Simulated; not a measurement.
# Amorphous C: valence band and core levels, part 3 of 7

How wide do site differences make the core lines of amorphous C?

DFT, PBEsol, plane-wave PAW, scalar-relativistic; PAW set soft_1.

So far. Step 3 (Dynamics at 3500 K): Beyond half the shortest lattice vector, 3.3 Å, g(r) counts periodic images.

**4. Dynamics at 1925 K**

A short run with the thermostat set to 1925 K, starting from rest and too brief to equilibrate, lets it settle further; the cutoff and mesh are cut down, since only a plausible structure is wanted.

File input.yaml:

```yaml
crystal:
  lattice:
    - [6.5121219206, 0.0, 0.0]
    - [0.0, 6.5121219206, 0.0]
    - [0.0, 0.0, 6.5121219206]
  atoms:
    - { symbol: C, position: [0.2980659111, 0.4515584178, 0.9374143723] }
    - { symbol: C, position: [0.0334123329, 0.7754630684, 0.7726987638] }
    - { symbol: C, position: [0.0372029758, 0.2235819816, 0.2393949462] }
    - { symbol: C, position: [0.3794978154, 0.3102291083, 0.1161803745] }
    - { symbol: C, position: [0.0978816762, 0.7870208749, 0.5641698547] }
    - { symbol: C, position: [0.5885237192, 1.0761125947, 0.6853664897] }
    - { symbol: C, position: [0.3133845971, 0.0406942247, 0.3982594766] }
    - { symbol: C, position: [0.2038210662, 0.9748235911, 0.6069384546] }
    - { symbol: C, position: [0.6618407068, 0.3271855191, 0.4266710215] }
    - { symbol: C, position: [0.1515632908, 1.1148636537, 0.7557543138] }
    - { symbol: C, position: [0.4663707944, 0.6627952991, 0.4367886421] }
    - { symbol: C, position: [0.3529440872, 0.8006146183, 0.9203840452] }
    - { symbol: C, position: [0.8775599005, 0.6270737594, 0.721319653] }
    - { symbol: C, position: [0.270321815, 0.3839407896, 0.5428992994] }
    - { symbol: C, position: [0.3709331792, 0.9755989127, 0.758150458] }
    - { symbol: C, position: [0.1950484015, 0.3289850348, 0.7272829713] }
    - { symbol: C, position: [-0.0470241924, 0.0321361207, 0.8488111936] }
    - { symbol: C, position: [-0.1354800319, 0.5601772056, 0.4956912694] }
    - { symbol: C, position: [0.5163288999, 1.1633297434, 0.5085617636] }
    - { symbol: C, position: [-0.2862110686, 0.6774540434, 0.1152857183] }
    - { symbol: C, position: [0.6203620309, 0.5472236227, 0.441526622] }
    - { symbol: C, position: [0.7748606817, 0.2990960633, 0.9454758086] }
    - { symbol: C, position: [0.9227531101, 0.3248787509, 0.3842312394] }
    - { symbol: C, position: [0.5450509355, 0.8245497262, 0.127202439] }
    - { symbol: C, position: [0.7579815921, 1.120082434, 0.8060997411] }
    - { symbol: C, position: [0.6125288495, 0.2471591216, 0.1335593344] }
    - { symbol: C, position: [0.7374846853, 0.5624498531, 0.9056726694] }
    - { symbol: C, position: [-0.0225382646, 0.758991453, 0.1613127064] }
    - { symbol: C, position: [0.3101392293, 0.612544753, 0.5804959666] }
    - { symbol: C, position: [0.4488954994, 0.8625136613, 0.3469104394] }
    - { symbol: C, position: [0.3290018645, 0.6195800552, 0.8167030133] }
    - { symbol: C, position: [0.1276917107, 0.7561520975, 0.9730722421] }
    - { symbol: C, position: [0.6708045651, 1.0441504925, 1.0362398526] }
    - { symbol: C, position: [0.0040267998, 0.6972115358, 0.364717602] }
    - { symbol: C, position: [0.2510228978, 0.2025730129, 0.2418905387] }
    - { symbol: C, position: [-0.0867170435, 1.1141425707, 0.0501500765] }
kpoints:
  mp_grid: { grid: [1, 1, 1] }
scf:
  occupations: { method: fermi_dirac, width: 0.1 }
  n_extra_bands: 24
hamiltonian:
  xc: pbesol
  pseudopotentials: { kind: paw, paw: { folder: soft_1 }, xc_functional: pbe }
output:
  forces: true
basis:
  ecutwfc: 320
md:
  timestep: 1.5
  n_steps: 396
  ensemble: nvt_langevin
  temperature: 1925
  seed: 1
```

The run is started by

```
$ dft run input.yaml --threads 8 --pin off --max-ram 23552MiB --backend cpu --events-out ev --progress --plain --runs-dir out
```

Numbers of over 12 decimals in the logs are rounded to 6 here.

The program printed:

```text
[...]
Crystal: 36 atoms, lattice volume = 276.164 Å³
Basis set: ecut = 320 eV, 3695 PW (Γ), exchange–correlation on 80×80×80 points (8 copies of the dense FFT grid, shifted against one another)
Bands: 96, of which v1, the nominal top of the filled ones, is band 72 counted from 1 (71 counted from 0)
Symmetry: 1 space group operations
k-points: 1
[...]
SCF iter   1: F=—  HF=-8845.838877 eV  |F-HF|=—  |Δ(HF+E_count)|=         —  Δρ=1.19e-1  dr2=3.58e1  ethr=3.10e-3  ⟨swp⟩=6.0  Hψ=408  notcnv=0  defer=6
[...]
SCF iter  10: F=-8833.223571 eV  HF=-8833.223571 eV  |F-HF|=1.98e-9  |Δ(HF+E_count)|=   6.43e-8  Δρ=1.09e-6  dr2=4.18e-9  ethr=2.50e-11  ⟨swp⟩=4.0  Hψ=303  notcnv=0
SCF 1 converged in 10 iterations: F = -8833.223571 eV  dr2 = 4.18e-9
[...]
md step     0: t =     0.00 fs  T =     0.0 K  F+E_penalty+E_count = -8833.22357078 eV  E_kin = 0.000000 eV  (10 SCF iters)
[...]
SCF iter   8: F=-8834.262655 eV  HF=-8834.262655 eV  |F-HF|=7.71e-9  |Δ(HF+E_count)|=   2.31e-8  Δρ=2.02e-6  dr2=1.66e-8  ethr=2.50e-11  ⟨swp⟩=4.0  Hψ=293  notcnv=0
SCF 2 converged in 8 iterations: F = -8834.262655 eV  dr2 = 1.66e-8
[...]
md step     1: t =     1.50 fs  T =   274.2 K  F+E_penalty+E_count = -8834.26265549 eV  E_kin = 1.276017 eV  (8 SCF iters)
[...]
SCF iter   9: F=-8836.855996 eV  HF=-8836.855996 eV  |F-HF|=5.14e-9  |Δ(HF+E_count)|=   6.85e-8  Δρ=1.89e-6  dr2=1.33e-8  ethr=2.50e-11  ⟨swp⟩=4.0  Hψ=312  notcnv=0
SCF 3 converged in 9 iterations: F = -8836.855996 eV  dr2 = 1.33e-8
[...]
md step     2: t =     3.00 fs  T =   884.2 K  F+E_penalty+E_count = -8836.85599571 eV  E_kin = 4.114338 eV  (9 SCF iters)
[... from here on, the SCF cycles and remarks between the steps are left out ...]
md step     3: t =     4.50 fs  T =  1512.9 K  F+E_penalty+E_count = -8839.95034061 eV  E_kin = 7.039895 eV  (9 SCF iters)
md step     4: t =     6.00 fs  T =  1997.6 K  F+E_penalty+E_count = -8842.62398222 eV  E_kin = 9.295566 eV  (9 SCF iters)
md step     5: t =     7.50 fs  T =  2541.9 K  F+E_penalty+E_count = -8844.46874529 eV  E_kin = 11.828239 eV  (7 SCF iters)
md step     6: t =     9.00 fs  T =  2813.8 K  F+E_penalty+E_count = -8845.47626820 eV  E_kin = 13.093735 eV  (7 SCF iters)
md step     7: t =    10.50 fs  T =  2908.5 K  F+E_penalty+E_count = -8845.94417278 eV  E_kin = 13.534354 eV  (7 SCF iters)
md step     8: t =    12.00 fs  T =  3079.4 K  F+E_penalty+E_count = -8846.33652773 eV  E_kin = 14.329788 eV  (7 SCF iters)
md step     9: t =    13.50 fs  T =  3107.3 K  F+E_penalty+E_count = -8846.58838733 eV  E_kin = 14.459220 eV  (7 SCF iters)
md step    10: t =    15.00 fs  T =  3027.4 K  F+E_penalty+E_count = -8846.23211781 eV  E_kin = 14.087648 eV  (10 SCF iters)
md step    11: t =    16.50 fs  T =  2938.1 K  F+E_penalty+E_count = -8845.17820114 eV  E_kin = 13.672159 eV  (8 SCF iters)
md step    12: t =    18.00 fs  T =  2646.5 K  F+E_penalty+E_count = -8843.83529604 eV  E_kin = 12.315235 eV  (8 SCF iters)
md step    13: t =    19.50 fs  T =  2365.3 K  F+E_penalty+E_count = -8842.67851690 eV  E_kin = 11.006536 eV  (8 SCF iters)
md step    14: t =    21.00 fs  T =  2231.2 K  F+E_penalty+E_count = -8841.76549856 eV  E_kin = 10.382598 eV  (8 SCF iters)
md step    15: t =    22.50 fs  T =  2159.5 K  F+E_penalty+E_count = -8841.15917263 eV  E_kin = 10.048860 eV  (8 SCF iters)
md step    16: t =    24.00 fs  T =  2111.1 K  F+E_penalty+E_count = -8840.87248193 eV  E_kin = 9.823812 eV  (8 SCF iters)
md step    17: t =    25.50 fs  T =  1974.5 K  F+E_penalty+E_count = -8840.75263881 eV  E_kin = 9.187882 eV  (8 SCF iters)
md step    18: t =    27.00 fs  T =  2116.2 K  F+E_penalty+E_count = -8840.81988984 eV  E_kin = 9.847352 eV  (9 SCF iters)
md step    19: t =    28.50 fs  T =  2074.1 K  F+E_penalty+E_count = -8841.10940985 eV  E_kin = 9.651635 eV  (9 SCF iters)
md step    20: t =    30.00 fs  T =  2198.4 K  F+E_penalty+E_count = -8841.53813494 eV  E_kin = 10.230051 eV  (11 SCF iters)
md step    21: t =    31.50 fs  T =  2277.5 K  F+E_penalty+E_count = -8841.82433098 eV  E_kin = 10.597882 eV  (9 SCF iters)
md step    22: t =    33.00 fs  T =  2276.8 K  F+E_penalty+E_count = -8841.87096970 eV  E_kin = 10.594739 eV  (10 SCF iters)
md step    23: t =    34.50 fs  T =  2207.3 K  F+E_penalty+E_count = -8841.65980393 eV  E_kin = 10.271315 eV  (10 SCF iters)
md step    24: t =    36.00 fs  T =  2095.2 K  F+E_penalty+E_count = -8841.20755287 eV  E_kin = 9.749808 eV  (10 SCF iters)
md step    25: t =    37.50 fs  T =  2038.3 K  F+E_penalty+E_count = -8840.80687332 eV  E_kin = 9.484936 eV  (9 SCF iters)
md step    26: t =    39.00 fs  T =  2091.8 K  F+E_penalty+E_count = -8840.93823978 eV  E_kin = 9.733995 eV  (9 SCF iters)
md step    27: t =    40.50 fs  T =  2290.3 K  F+E_penalty+E_count = -8841.52785611 eV  E_kin = 10.657399 eV  (8 SCF iters)
md step    28: t =    42.00 fs  T =  2591.4 K  F+E_penalty+E_count = -8842.23252484 eV  E_kin = 12.058492 eV  (8 SCF iters)
md step    29: t =    43.50 fs  T =  2747.2 K  F+E_penalty+E_count = -8842.66558757 eV  E_kin = 12.783743 eV  (7 SCF iters)
md step    30: t =    45.00 fs  T =  2669.9 K  F+E_penalty+E_count = -8842.49785815 eV  E_kin = 12.423934 eV  (10 SCF iters)
md step    31: t =    46.50 fs  T =  2580.0 K  F+E_penalty+E_count = -8841.90591062 eV  E_kin = 12.005836 eV  (8 SCF iters)
md step    32: t =    48.00 fs  T =  2444.1 K  F+E_penalty+E_count = -8841.30267261 eV  E_kin = 11.373167 eV  (8 SCF iters)
md step    33: t =    49.50 fs  T =  2291.9 K  F+E_penalty+E_count = -8841.02415371 eV  E_kin = 10.664910 eV  (8 SCF iters)
md step    34: t =    51.00 fs  T =  2314.4 K  F+E_penalty+E_count = -8841.15289940 eV  E_kin = 10.769678 eV  (7 SCF iters)
md step    35: t =    52.50 fs  T =  2246.6 K  F+E_penalty+E_count = -8841.40065665 eV  E_kin = 10.454321 eV  (8 SCF iters)
md step    36: t =    54.00 fs  T =  2201.6 K  F+E_penalty+E_count = -8841.44761180 eV  E_kin = 10.245007 eV  (8 SCF iters)
md step    37: t =    55.50 fs  T =  2197.0 K  F+E_penalty+E_count = -8841.41450394 eV  E_kin = 10.223386 eV  (8 SCF iters)
md step    38: t =    57.00 fs  T =  2220.0 K  F+E_penalty+E_count = -8841.52906325 eV  E_kin = 10.330250 eV  (8 SCF iters)
md step    39: t =    58.50 fs  T =  2172.2 K  F+E_penalty+E_count = -8841.68095515 eV  E_kin = 10.108090 eV  (8 SCF iters)
[...]
md step    52: t =    78.00 fs  T =  2285.1 K  F+E_penalty+E_count = -8841.75033599 eV  E_kin = 10.633359 eV  (7 SCF iters)
md step    53: t =    79.50 fs  T =  2254.1 K  F+E_penalty+E_count = -8841.95654087 eV  E_kin = 10.489356 eV  (8 SCF iters)
md step    54: t =    81.00 fs  T =  2295.9 K  F+E_penalty+E_count = -8842.37372006 eV  E_kin = 10.683748 eV  (8 SCF iters)
md step    55: t =    82.50 fs  T =  2444.6 K  F+E_penalty+E_count = -8842.76667037 eV  E_kin = 11.375577 eV  (8 SCF iters)
md step    56: t =    84.00 fs  T =  2435.6 K  F+E_penalty+E_count = -8842.86260930 eV  E_kin = 11.333517 eV  (9 SCF iters)
md step    57: t =    85.50 fs  T =  2497.2 K  F+E_penalty+E_count = -8842.73809621 eV  E_kin = 11.620431 eV  (9 SCF iters)
md step    58: t =    87.00 fs  T =  2360.5 K  F+E_penalty+E_count = -8842.62078133 eV  E_kin = 10.984438 eV  (9 SCF iters)
md step    59: t =    88.50 fs  T =  2209.9 K  F+E_penalty+E_count = -8842.46549268 eV  E_kin = 10.283600 eV  (9 SCF iters)
md step    60: t =    90.00 fs  T =  2180.0 K  F+E_penalty+E_count = -8842.13425735 eV  E_kin = 10.144325 eV  (9 SCF iters)
md step    61: t =    91.50 fs  T =  2089.2 K  F+E_penalty+E_count = -8841.73396428 eV  E_kin = 9.721970 eV  (8 SCF iters)
md step    62: t =    93.00 fs  T =  1932.4 K  F+E_penalty+E_count = -8841.50617746 eV  E_kin = 8.992089 eV  (8 SCF iters)
SCF iter   1: F=—  HF=-8841.702262 eV  |F-HF|=—  |Δ(HF+E_count)|=         —  Δρ=2.06e-3  dr2=1.15e-2  ethr=7.46e-5  ⟨swp⟩=4.0  Hψ=283  notcnv=0  defer=9
[...]
SCF iter   9: F=-8841.699324 eV  HF=-8841.699324 eV  |F-HF|=2.51e-8  |Δ(HF+E_count)|=   3.03e-8  Δρ=3.11e-6  dr2=3.30e-8  ethr=2.50e-11  ⟨swp⟩=3.0  Hψ=328  notcnv=0
SCF 64 converged in 9 iterations: F = -8841.699324 eV  dr2 = 3.30e-8
[...]
md step    63: t =    94.50 fs  T =  1999.5 K  F+E_penalty+E_count = -8841.69932378 eV  E_kin = 9.304393 eV  (9 SCF iters)
SCF iter   1: F=—  HF=-8842.294791 eV  |F-HF|=—  |Δ(HF+E_count)|=         —  Δρ=1.90e-3  dr2=9.37e-3
```

Elapsed: 2.3 min, on 8 threads of Arm Neoverse V2, shared host; peak memory 0.33 GiB; 14 min of CPU time.

Rows from the run:

```tsv
time (fs)	T (K)	potential (meV/atom)
0.0	0	0.0
39.0	2092	-214.3
79.5	2254	-242.6
118.5	1961	-293.4
159.0	2453	-352.8
198.0	1839	-367.0
237.0	2070	-403.7
277.5	1829	-396.7
316.5	1623	-343.2
357.0	1983	-373.0
396.0	1891	-353.2
435.0	2141	-387.1
475.5	1952	-373.4
514.5	1737	-351.0
555.0	1899	-358.9
594.0	2144	-408.8
```

Mean square displacement at the end: C 0.18 Å².

Positions (Å) and forces (eV/Å) at 594.0 fs:

```xyz
36
Lattice="6.512 0.000 0.000 0.000 6.512 0.000 0.000 0.000 6.512" Properties=species:S:1:pos:R:3:forces:R:3 pbc="T T T"
C     1.284    3.265    6.313   -2.309   -2.640    2.245
C    -0.450    5.176    5.234   -1.198    1.657    2.241
C    -0.653    1.368    1.822    3.310    0.307    0.032
C     1.683    2.085    0.801   -0.926   -1.121    4.573
C     0.023    5.557    3.862   -1.287   -2.278    1.179
C     3.021    7.790    5.181    1.500   -2.385   -1.773
C     1.500    0.433    2.714    4.798    2.232    3.132
C     0.754    6.741    3.978    0.701   -1.750   -0.219
C     3.677    2.261    2.404   -3.511    1.329   -0.153
C     0.507    7.415    5.394    0.855    1.592   -3.393
C     2.557    4.656    3.047    1.213   -2.345    3.196
C     1.953    5.599    6.583   -1.051    2.889   -2.524
C     5.031    4.141    5.145    0.201   -1.128   -1.729
C     1.754    2.754    4.182   -1.581   -3.849   -0.535
C     1.887    6.864    5.570   -1.192   -1.056    1.177
C     0.784    2.334    5.121    0.366    3.312    2.711
C    -0.723    0.235    5.888   -2.083   -0.548    1.382
C    -1.461    3.750    3.381    0.096   -0.467   -1.703
C     2.564    8.147    3.453    1.214    2.717    0.769
C    -2.265    4.508    0.970   -1.591   -1.564    1.634
C     3.580    3.809    2.363    3.877   -0.982    2.245
C     3.710    2.200    6.250    2.591    2.254   -2.159
C     5.124    2.310    2.458   -0.350   -1.332    2.823
C     3.055    5.594    1.034    2.679    3.021    0.164
C     4.353    7.314    5.819   -1.790    0.713    0.308
C     3.239    1.776    1.054   -3.458   -1.835   -0.756
C     4.229    3.665    6.163    0.475   -1.232   -0.452
C    -0.752    5.212    1.405   -0.087   -1.092   -1.782
C     2.084    4.053    4.405    2.359    3.975   -1.622
C     2.480    5.794    2.409   -2.771    0.883   -1.077
C     1.985    4.420    5.828    2.012   -5.759   -6.582
C     0.548    4.978    6.697   -3.404   -2.532    0.399
C     3.864    6.820    7.294    1.642    1.814   -2.459
C    -0.489    4.753    2.813   -0.722    2.132    1.770
C     0.869    1.358    1.811    0.016    2.938   -4.562
C    -1.094    6.634    0.950   -0.595    2.129    1.498
```

The pair distribution g(r), C–C has structure finer than the step of the table below, so its rows give means over 0.2 Å, whole bins alone (the curve runs from 0.0285 to 4.53 Å). Peaks (Å: height): 1.51: 3.20, 2.59: 1.64, 3.62: 1.32.

From the last frames. Table of pair distribution g(r), C–C by r; means over each step:

r (Å), pair distribution g(r), C–C and a bar:
```
      1.0       0.00 
      1.2       0.17 ###
      1.4       1.82 ############################
      1.6       1.96 ##############################
      1.8       0.64 ##########
      2.0       0.14 ##
      2.2       0.35 #####
      2.4       1.21 ##################
      2.6       1.50 #######################
      2.8       1.21 ##################
      3.0       0.95 ###############
      3.2       0.79 ############
      3.4       0.78 ############
      3.6       1.19 ##################
      3.8       1.11 #################
      4.0       1.07 ################
      4.2       0.95 ##############
      4.4       0.81 ############
```

Beyond half the shortest lattice vector, 3.3 Å, g(r) counts periodic images.

This step gave:

```yaml
free_energy: -8847.9403 eV
energy_at_zero_smearing: -8847.9400 eV
smearing_term_ts: 6.08e-4 eV
fermi_energy: 8.942 eV
gap_by_band_count: 1.763 eV
```

(Part 3 of 7 ends here.)

[Logs are printed without paths, hosts, clocks, repeated set-up lines and the standing remarks that a program may print on its own settings, such as how far it seeks lower states.]

[Hosts, paths, dates, database ids (printed as entryN), source tags and the programs' standing remarks are cut or masked in the printed files.]

[Maps of the electrostatic potential energy from the program leave out the sawtooth potential of an applied field or a dipole correction, so their vacuum need not be flat; work functions include it.]
